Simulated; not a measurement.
# Ba on Au(111): change of the work function

How does one ordered layer of Ba (hcp site) change the work function of Au(111), and what dipole does each adsorbate carry?

Calculated with an electronic-structure code; plane-wave DFT, r2SCAN, built-in PAW, in the first sound run; inputs show where later runs differ.

Most raw output is cut from this account.

## (1) Starting point

The cell holds 4 atoms: 4 Au. Cell: a = 2.885 Å, b = 2.885 Å, c = 25.067 Å, α = 90.0°, β = 90.0°, γ = 60.0°. Vacuum lies along c.

## (2) The clean slab

The bare slab comes first, as the zero from which every change is counted. The two lowest layers are held at bulk places and the upper ones relax. The dipole correction removes the false field that a one-sided slab makes across the periodic vacuum, so each face gets a flat vacuum level of its own.

input.yaml reads:

```yaml
crystal:
  lattice:
    - [2.8849956672, 0.0, 0.0]
    - [1.4424978336, 2.4984795376, 0.0]
    - [0.0, 0.0, 25.0667672949]
  atoms:
    - { symbol: Au, position: [0.0, 0.0, 0.3590411118] }
    - { symbol: Au, position: [0.3333333333, 0.3333333333, 0.4530137039] }
    - { symbol: Au, position: [0.6666666667, 0.6666666667, 0.5469862961] }
    - { symbol: Au, position: [0.0, 0.0, 0.6409588882] }
kpoints:
  mp_grid: { grid: [12, 12, 1] }
hamiltonian:
  xc: r2scan
scf:
  occupations: { method: fermi_dirac, width: 0.1 }
  convergence: { dr2_threshold: 1.0e-08 }
efield:
  axis: 3
  dipole_correction: true
  ramp_position: 0.97
  ramp_width: 0.06
relax:
  f_tol: 0.02
  max_steps: 60
  constraints: [{ sites: [0, 1] }]
output:
  write_potential: true
  write_density: true
  volumetric_format: npy
```

Launch:

```
$ dft run input.yaml --threads 4 --pin off --max-ram 12288MiB --backend cpu --events-out ev --progress --plain --runs-dir out
```

Wall time 29 s (4 threads of Arm Neoverse V2, shared host); peak memory 0.94 GiB; 1.8 min of CPU time.

Step by step:

| step | energy less that of the first step (eV) | largest force component (eV/Å) |
| --- | --- | --- |
| 1 | 0.0000 | 0.2853 |
| 2 | -0.0093 | 0.1296 |
| 3 | -0.0136 | 0.0037 |

Forces are held to the 6 operations that the run works with; a distortion that breaks them can't arise in this run.

The atoms that moved most (Å):

| atom | dx | dy | dz | length |
| --- | --- | --- | --- | --- |
| Au4 | 0.000 | 0.000 | 0.124 | 0.124 |
| Au3 | 0.000 | 0.000 | 0.034 | 0.034 |

The relaxed structure:

```xyz
4
Lattice="2.8850 0.0000 0.0000 1.4425 2.4985 0.0000 0.0000 0.0000 25.0668" Properties=species:S:1:pos:R:3
Au    0.0000    0.0000    9.0000
Au    1.4425    0.8328   11.3556
Au    2.8850    1.6657   13.7450
Au    0.0000    0.0000   16.1906
```

This step gave:

| Property | Result |
| --- | --- |
| energy at zero smearing | -52653.2285 eV |
| work function, upper face | 5.143 eV |
| work function, lower face | 5.098 eV |
| dipole along the normal | -0.001780 e·Å |
| step between the vacuum levels | 0.04467 eV |

Running mean over 2.356 Å of the planar mean; the ramp of the sawtooth is left out. The electron's electrostatic potential energy less the Fermi level by z:

| z (Å) | electron's electrostatic potential energy less the Fermi level (eV) |
| --- | --- |
| 3.5 | 5.10 |
| 4.0 | 5.10 |
| 4.5 | 5.10 |
| 5.0 | 5.09 |
| 5.5 | 5.08 |
| 6.0 | 5.04 |
| 6.5 | 4.86 |
| 7.0 | 4.05 |
| 7.5 | 1.12 |
| 8.0 | -3.36 |
| 8.5 | -6.95 |
| 9.0 | -8.16 |
| 9.5 | -8.43 |
| 10.0 | -8.52 |
| 10.5 | -8.57 |
| 11.0 | -8.61 |
| 11.5 | -8.59 |
| 12.0 | -8.42 |
| 12.5 | -8.31 |
| 13.0 | -8.37 |
| 13.5 | -8.52 |
| 14.0 | -8.42 |
| 14.5 | -7.93 |
| 15.0 | -7.69 |
| 15.5 | -7.87 |
| 16.0 | -8.11 |
| 16.5 | -7.55 |
| 17.0 | -4.91 |
| 17.5 | -0.470 |
| 18.0 | 3.31 |
| 18.5 | 4.73 |
| 19.0 | 5.04 |
| 19.5 | 5.12 |
| 20.0 | 5.14 |
| 20.5 | 5.14 |
| 21.0 | 5.14 |
| 21.5 | 5.14 |
| 22.0 | 5.14 |

The relaxation took 3 steps and lowered the energy by 0.014 eV; the largest force on the free atoms ends at 0.0037 eV/Å.

The work function of the upper face is 5.14 eV.

## (3) The covered slab

System of this step: Ba/Au(111). The cell holds 17 atoms: 16 Au and 1 Ba. Its edges and angles: a = 5.770 Å, b = 5.770 Å, c = 28.478 Å, α = 90.0°, β = 90.0°, γ = 60.0°. Vacuum lies along c.

The clean slab as it ended is repeated in the plane and the adsorbate is set on one face; the cell's size fixes the coverage, and the k-mesh shrinks with it to keep the sampling density about even. Adsorbate and upper layers relax, since the dipole depends on the height.

input.yaml reads:

```yaml
crystal:
  lattice:
    - [5.7699913344, 0.0, 0.0]
    - [2.8849956672, 4.9969590752, 0.0]
    - [0.0, 0.0, 28.4782395466]
  atoms:
    - { symbol: Au, position: [0.0, 0.0, 0.316030771] }
    - { symbol: Au, position: [0.1666666667, 0.1666666667, 0.3987461753] }
    - { symbol: Au, position: [0.3333333333, 0.3333333333, 0.4826491125] }
    - { symbol: Au, position: [0.0, 0.0, 0.5685256505] }
    - { symbol: Au, position: [0.0, 0.5, 0.316030771] }
    - { symbol: Au, position: [0.1666666667, 0.6666666667, 0.3987461753] }
    - { symbol: Au, position: [0.3333333333, 0.8333333333, 0.4826491125] }
    - { symbol: Au, position: [0.0, 0.5, 0.5685256505] }
    - { symbol: Au, position: [0.5, 0.0, 0.316030771] }
    - { symbol: Au, position: [0.6666666667, 0.1666666667, 0.3987461753] }
    - { symbol: Au, position: [0.8333333333, 0.3333333333, 0.4826491125] }
    - { symbol: Au, position: [0.5, 0.0, 0.5685256505] }
    - { symbol: Au, position: [0.5, 0.5, 0.316030771] }
    - { symbol: Au, position: [0.6666666667, 0.6666666667, 0.3987461753] }
    - { symbol: Au, position: [0.8333333333, 0.8333333333, 0.4826491125] }
    - { symbol: Au, position: [0.5, 0.5, 0.5685256505] }
    - { symbol: Ba, position: [0.3333333333, 0.3333333333, 0.683969229] }
kpoints:
  mp_grid: { grid: [6, 6, 1] }
hamiltonian:
  xc: r2scan
scf:
  occupations: { method: fermi_dirac, width: 0.1 }
  convergence: { dr2_threshold: 1.0e-08 }
efield:
  axis: 3
  dipole_correction: true
  ramp_position: 0.97
  ramp_width: 0.06
relax:
  f_tol: 0.02
  max_steps: 60
  constraints: [{ sites: [0, 1, 4, 5, 8, 9, 12, 13] }]
output:
  bader: true
  dos: { projected: true, e_range: [-8, 4] }
  write_potential: true
  write_density: true
  volumetric_format: npy
  elf: true
```

Elapsed: 11 min, on 4 threads; peak memory 6 GiB.

Relaxation path:

| step | energy less that of the first step (eV) | largest force component (eV/Å) |
| --- | --- | --- |
| 1 | 0.0000 | 1.3282 |
| 2 | -0.3260 | 1.2627 |
| 3 | -0.5772 | 0.8530 |
| 4 | -0.7004 | 0.1681 |
| 5 | -0.7399 | 0.1627 |
| 6 | -0.7578 | 0.1464 |
| 7 | -0.7663 | 0.0864 |
| 8 | -0.7686 | 0.0426 |
| 9 | -0.7690 | 0.0037 |

The run keeps the 6 symmetry operations that it works with, so distortions that break them were not tested.

The atoms that moved most (Å):

| atom | dx | dy | dz | length |
| --- | --- | --- | --- | --- |
| Au4 | 0.000 | 0.000 | 0.830 | 0.830 |
| Ba17 | 0.000 | 0.000 | -0.687 | 0.687 |
| Au16 | 0.029 | 0.016 | -0.008 | 0.034 |
| Au12 | 0.000 | -0.033 | -0.008 | 0.034 |
| Au8 | -0.029 | 0.016 | -0.008 | 0.034 |
| Au3 | 0.000 | 0.000 | 0.030 | 0.030 |
| Au7 | -0.014 | 0.008 | 0.018 | 0.024 |
| Au11 | 0.000 | -0.016 | 0.018 | 0.024 |

Numbers from this step:

| Property | Result |
| --- | --- |
| energy at zero smearing | -216579.0739 eV |
| work function, upper face | 2.063 eV |
| work function, lower face | 5.237 eV |
| dipole along the normal | 0.5058 e·Å |
| step between the vacuum levels | -3.175 eV |

Running mean over 2.356 Å of the planar mean; the ramp of the sawtooth is left out. Table of electron's electrostatic potential energy less the Fermi level by z:

| z (Å) | electron's electrostatic potential energy less the Fermi level (eV) |
| --- | --- |
| 4 | 5.24 |
| 5 | 5.23 |
| 6 | 5.18 |
| 7 | 4.20 |
| 8 | -3.23 |
| 9 | -8.04 |
| 10 | -8.44 |
| 11 | -8.56 |
| 12 | -8.24 |
| 13 | -8.11 |
| 14 | -8.24 |
| 15 | -6.51 |
| 16 | -7.15 |
| 17 | -6.87 |
| 18 | -3.15 |
| 19 | -2.27 |
| 20 | -0.749 |
| 21 | 1.22 |
| 22 | 1.81 |
| 23 | 1.99 |
| 24 | 2.04 |
| 25 | 2.06 |

The density of states has structure finer than the step of the table below, so its rows give means over 0.25 eV, whole bins alone (the curve runs from -8 to 1.98 eV). Peaks (eV: height): -5.590: 62.7, -5.530: 56.8, -5.050: 54.9, -4.660: 68.9, -3.730: 66.7, -3.310: 63.9, -2.440: 56.9.

The density of states by energy, zero at the Fermi level; means over each step:

energy (eV), density of states (states/eV a cell) and a bar:
```
    -7.75        2.1 
    -7.50        3.3 #
    -7.25        5.0 ##
    -7.00       12.4 #######
    -6.75       15.7 ##########
    -6.50       21.7 ##############
    -6.25       33.1 ######################
    -6.00       24.2 ################
    -5.75       24.9 #################
    -5.50       31.6 #####################
    -5.25       26.8 ##################
    -5.00       36.1 #########################
    -4.75       36.4 #########################
    -4.50       42.5 #############################
    -4.25       41.3 ############################
    -4.00       32.7 ######################
    -3.75       38.2 ##########################
    -3.50       30.4 ####################
    -3.25       40.9 ############################
    -3.00       43.6 ##############################
    -2.75       32.2 ######################
    -2.50       36.9 #########################
    -2.25       41.1 ############################
    -2.00       20.4 #############
    -1.75        7.6 ####
    -1.50        4.7 ##
    -1.25        7.8 ####
    -1.00        4.8 ##
    -0.75        3.3 #
    -0.50        2.9 #
    -0.25        5.7 ###
     0.00        9.8 ######
     0.25        4.9 ##
     0.50        7.1 ####
     0.75        5.4 ##
     1.00        5.1 ##
     1.25        7.7 ####
     1.50        9.7 ######
     1.75        8.7 #####
```

Projected DOS per atom over height of the atomic layer and energy from the Fermi level. Layers: Au4 Au4 Au4 Au3 Au Ba from below.

Ten even steps from '_' (0.02 states/eV) to '@' (5.12 states/eV), each cell a mean:
```
____________
____________
____________
__________..
____________
____________
____________
____________
......______
++++==----__
==------##__
++::====@@__
==::--==##__
++----++++__
======**--__
--======::__
::::--==..__
::------..__
::==--..____
..::::..____
____________
____________
```
Columns: height of the atomic layer (Å) from 9 to 18.8 (not evenly spaced); rows upwards: energy from the Fermi level (eV) from -7.96 to 1.95.

Electrostatic potential energy in the ca plane at fractional y = 0.330, with atoms of Au and Ba within 0.2 Å of it. With pseudopotentials it is smooth inside the atoms' cores, unlike the true potential.

Ten even steps from '0' (-40 eV) to '9' (8 eV), each cell a mean:
```
99988899851137999889999999999999999999999999
99999999610005899999999999999999999999999999
99999999610004899999999999999999999999999999
99998899730016999999999999999999999999999999
99876789975468998778999999999999999999999999
89854579998899987558999998999999999999999999
89854579998899987558998877789999999999999999
99977789974468998778987433578999999999999999
99998999730016999999984100258999999999999999
99999999610004899999973000147899999999999999
99999999710005899999974100147899999999999999
99987899852137999889986311368999999999999999
89865689987789997668998655788999999999999999
89853479999999986457999888899999999999999999
89865689987789997668999999999999999999999999
```
Columns run along c (16.0 Å, from fractional 0.35 to 0.91 of the cell; values clipped at the 3rd and 97th percentile), rows up along a (5.8 Å). Atoms in or near the plane, at fractional coordinates: Au at (0.48, 0.33), Au at (0.48, 0.83), Ba at (0.66, 0.33).

Valence density in the ca plane at fractional y = 0.330, with atoms of Au and Ba within 0.2 Å of it. It is the smooth field of the valence electrons, not physical close to the nuclei.

Ten steps, logarithmic in the rise over the least value, from '0' (0 e/Å³) to '9' (13 e/Å³), each cell a mean:
```
21223322357763222332110000000000000000000000
11112212479985211221110000000000000000000000
11112212479985211111110000000000000000000000
11122222368874212222110000000000000000000000
22234432245542223432210000000000000000000000
32356532122221124553211000000000000000000000
32345532122322124553211222210000000000000000
22234322245653223332212444421000000000000000
11122222368874222222124545532000000000000000
11112212479986311221124533542000000000000000
11122222479985212221124544542000000000000000
21233322357763222332123455431000000000000000
22345532223432223443212333210000000000000000
32356532122221124553211111100000000000000000
22345432223432224543210000000000000000000000
```
Columns run along c (16.0 Å, from fractional 0.35 to 0.91 of the cell), rows up along a (5.8 Å). Atoms in or near the plane, at fractional coordinates: Au at (0.48, 0.33), Au at (0.48, 0.83), Ba at (0.66, 0.33).

ELF in the ca plane at fractional y = 0.330, with atoms of Au and Ba within 0.2 Å of it. It is the smooth field of the valence electrons, not physical close to the nuclei.

Ten even steps from '0' (0.00) to '9' (0.86), each cell a mean:
```
21223222245653222332222110000112222110000000
11112222357764212222222221111123322110000000
11112222467864211222222221111223322110000000
11122222356664222222222110000122222110000000
21233322234442223332221100000011222110000000
22244432122222224443321011100001122110000000
22244432122222223443311467641000112110000000
21233322234442222333215999984100111110000000
11122222356664222222128956997200011110000000
11112222367864222222149600797300011110000000
11122222357764222222138722897300011110000000
21223322245553222223226999995100011110000000
22234432223332223333312699862000111110000000
22345432122221224443321134310000122110000000
22234432223332223443221000000001222110000000
```
Columns run along c (16.0 Å, from fractional 0.35 to 0.91 of the cell), rows up along a (5.8 Å). Atoms in or near the plane, at fractional coordinates: Au at (0.48, 0.33), Au at (0.48, 0.83), Ba at (0.66, 0.33).

The relaxation took 9 steps and lowered the energy by 0.77 eV; the largest force on the free atoms ends at 0.0037 eV/Å.

By hand: a sheet of dipoles makes a step −p/(ε₀A) in the electron's potential. With e/ε₀ = 180.95 V·Å, p = 0.5058 e·Å and A = 28.83 Å², that is −180.95 × (0.5058) / 28.83 = -3.175 eV, and the two vacuum levels of the run differ by -3.175 eV.

The covered face has 2.06 eV, -3.08 eV against the clean one; the bare back face has moved by +0.14 eV, a measure of how thin the slab is.

## (4) Work function against coverage

This step: plane-wave DFT, r2SCAN, built-in PAW; work function against coverage.

The runs are now put side by side.

Numbers from this step:

```yaml
work_function_of_the_clean_face: 5.143 eV
largest_change_of_the_work_function: -3.080 eV
```

Table of work function of the covered face by coverage:

| coverage (adsorbates/nm²) | work function of the covered face (eV) |
| --- | --- |
| 0.00 | 5.14 |
| 3.47 | 2.06 |

The dipole per adsorbate comes from the change of the cell's dipole. Coverage, by row:

| coverage (1/nm²) | coverage (ML) | work function (eV) | change (eV) | dipole per adsorbate, positive end outwards (debye) | mean height of the added atoms over the highest substrate atom (Å) |
| --- | --- | --- | --- | --- | --- |
| 3.468 | 0.25 | 2.063 | -3.08 | 2.464 | 1.771 |

## (5) The slab at 0.25 ML, atoms frozen

This step: plane-wave DFT, r2SCAN, built-in PAW.

To see where the charge goes, the covered slab, the bare substrate and the adsorbate layer are each run at the same frozen positions and on the same grid.

input.yaml reads:

```yaml
crystal:
  lattice:
    - [5.7699913344, 0.0, 0.0]
    - [2.8849956672, 4.9969590752, 0.0]
    - [0.0, 0.0, 28.4782395466]
  atoms:
    - { symbol: Au, position: [0.0, 0.0, 0.316030771] }
    - { symbol: Au, position: [0.1666666667, 0.1666666667, 0.3987461753] }
    - { symbol: Au, position: [0.3333333333, 0.3333333333, 0.4836908986] }
    - { symbol: Au, position: [0.0, 0.0, 0.5976680317] }
    - { symbol: Au, position: [0.0, 0.5, 0.316030771] }
    - { symbol: Au, position: [0.1666666667, 0.6666666667, 0.3987461753] }
    - { symbol: Au, position: [0.3300689268, 0.8349655366, 0.4832837295] }
    - { symbol: Au, position: [-0.0066023346, 0.5033011673, 0.5682456673] }
    - { symbol: Au, position: [0.5, 0.0, 0.316030771] }
    - { symbol: Au, position: [0.6666666667, 0.1666666667, 0.3987461753] }
    - { symbol: Au, position: [0.8349655366, 0.3300689268, 0.4832837295] }
    - { symbol: Au, position: [0.5033011673, -0.0066023346, 0.5682456673] }
    - { symbol: Au, position: [0.5, 0.5, 0.316030771] }
    - { symbol: Au, position: [0.6666666667, 0.6666666667, 0.3987461753] }
    - { symbol: Au, position: [0.8349655366, 0.8349655366, 0.4832837295] }
    - { symbol: Au, position: [0.5033011673, 0.5033011673, 0.5682456673] }
    - { symbol: Ba, position: [0.3333333333, 0.3333333333, 0.6598538866] }
kpoints:
  mp_grid: { grid: [6, 6, 1] }
hamiltonian:
  xc: r2scan
scf:
  occupations: { method: fermi_dirac, width: 0.1 }
  convergence: { dr2_threshold: 1.0e-08 }
efield:
  axis: 3
  dipole_correction: true
  ramp_position: 0.97
  ramp_width: 0.06
output:
  write_potential: true
  write_density: true
  volumetric_format: npy
```

Elapsed: 93 s, on 4 threads; peak memory 5.4 GiB.

Numbers from this step:

```yaml
work_function_upper_face: 2.062 eV
work_function_lower_face: 5.238 eV
dipole_along_the_normal: 0.5059 e·Å
```

The work function of the upper face is 2.06 eV.

## (6) The substrate of the 0.25 ML cell alone

System of this step: Ba/Au(111), substrate alone, atoms held. The cell holds 16 atoms: 16 Au. Its edges and angles: a = 5.770 Å, b = 5.770 Å, c = 28.478 Å, α = 90.0°, β = 90.0°, γ = 60.0°. Vacuum lies along c.

The second part, atoms unmoved.

input.yaml: that of step 5 with these lines changed.

```diff
@@ -22,3 +22,2 @@
     - { symbol: Au, position: [0.5033011673, 0.5033011673, 0.5682456673] }
-    - { symbol: Ba, position: [0.3333333333, 0.3333333333, 0.6598538866] }
 kpoints:
```

Run time: 1.7 min. Hardware: 4 threads; peak memory 5.1 GiB.

This step gave:

| Property | Result |
| --- | --- |
| energy at zero smearing | -210612.4001 eV |
| work function, upper face | 5.235 eV |
| work function, lower face | 5.087 eV |
| dipole along the normal | -0.02356 e·Å |
| step between the vacuum levels | 0.1478 eV |

The work function of the upper face is 5.24 eV.

## (7) The adsorbate layer of the 0.25 ML cell alone

System of this step: Ba/Au(111), adsorbate layer alone, atoms held. The cell holds 1 atom: 1 Ba. Its edges and angles: a = 5.770 Å, b = 5.770 Å, c = 28.478 Å, α = 90.0°, β = 90.0°, γ = 60.0°. Vacuum lies along c.

The third part; a free layer of atoms may carry a moment, so spin is on.

input.yaml, the sections that differ from step 6:

```yaml
crystal:
  lattice:
    - [5.7699913344, 0.0, 0.0]
    - [2.8849956672, 4.9969590752, 0.0]
    - [0.0, 0.0, 28.4782395466]
  atoms:
    - { symbol: Ba, position: [0.3333333333, 0.3333333333, 0.6598538866], spin: 1.0 }
magnetization:
  spin_polarized: true
# kpoints, hamiltonian, scf, efield, output: as in step 6
```

Run time: 36 s. Hardware: 4 threads; peak memory 2.4 GiB; 2.4 min of CPU time.

Numbers from this step:

| Property | Result |
| --- | --- |
| energy at zero smearing | -5963.1726 eV |
| work function, upper face | 2.335 eV |
| dipole along the normal | 5.02e-6 e·Å |

At this spacing and smearing the free layer keeps no moment.

## (8) Where the charge went at 0.25 ML

This step: plane-wave DFT, r2SCAN, built-in PAW; density difference on adsorption.

The densities of the parts are taken from that of the whole and averaged over planes; the first moment of what is left gives the step in the potential.

Numbers from this step:

```yaml
largest_charge_moved: 0.01029 e/Å²
potential_step_from_the_moved_charge: -3.323 eV
```

The electron density difference oscillates, so the rows of the table below give means over windows of 1.32 Å about each position, cut where the curve ends. Its maxima inside the range that stand out by 2 % of the span (Å: e/Å³): 9.8: 6.1e-4, 10.8: 2.9e-4, 12.8: 6.1e-4, 14.5: 0.00304, 15.8: -0.00253, 17.1: 0.0164, 19.8: -0.00230. Its minima: 9.0: -2.6e-4, 10.4: -2.1e-4, 11.3: -0.00167, 13.4: -6.1e-4, 15.4: -0.00420, 16.1: -0.00394, 19.0: -0.00596, 20.3: -0.00314.

Planar mean, whole system less its parts. Electron density difference against z; means over each step:

| z (Å) | electron density difference (e/Å³) |
| --- | --- |
| 4.62 | 2.8e-7 |
| 5.94 | 6.7e-6 |
| 7.26 | 1.1e-4 |
| 8.58 | -1.1e-4 |
| 9.90 | 1.8e-4 |
| 11.22 | -4.1e-4 |
| 12.54 | 3.1e-4 |
| 13.86 | 6.1e-4 |
| 15.18 | -0.00138 |
| 16.50 | 0.00131 |
| 17.82 | 0.00660 |
| 19.14 | -0.00464 |
| 20.46 | -0.00258 |
| 21.78 | -2.9e-4 |
| 23.10 | 2.1e-4 |
| 24.42 | 6.4e-5 |
| 25.74 | 1.1e-5 |
| 27.06 | 1.6e-6 |

Planar mean, whole system less its parts. The electrons moved below z by z:

| z (Å) | electrons moved below z (e/Å²) |
| --- | --- |
| 5 | 2.7e-7 |
| 6 | 2.6e-6 |
| 7 | 2.7e-5 |
| 8 | 1.8e-4 |
| 9 | 4.3e-5 |
| 10 | 2.9e-4 |
| 11 | 3.0e-4 |
| 12 | -2.8e-4 |
| 13 | 1.1e-4 |
| 14 | 7.2e-5 |
| 15 | 0.00161 |
| 16 | -0.00162 |
| 17 | -7.0e-4 |
| 18 | 0.0102 |
| 19 | 0.00646 |
| 20 | 0.00275 |
| 21 | 8.0e-5 |
| 22 | -4.6e-4 |
| 23 | -2.2e-4 |
| 24 | -7.0e-5 |
| 25 | -1.8e-5 |
| 26 | -4.0e-6 |
| 27 | -7.7e-7 |

(Continued in part 2 of 2.)

[Logs are printed without paths, hosts, clocks, repeated set-up lines and the standing remarks that a program may print on its own settings, such as how far it seeks lower states.]

[Hosts, paths, dates, database ids (printed as entryN), source tags and the programs' standing remarks are cut or masked in the printed files.]

[Maps of the electrostatic potential energy from the program leave out the sawtooth potential of an applied field or a dipole correction, so their vacuum need not be flat; planar profiles and work functions include it.]
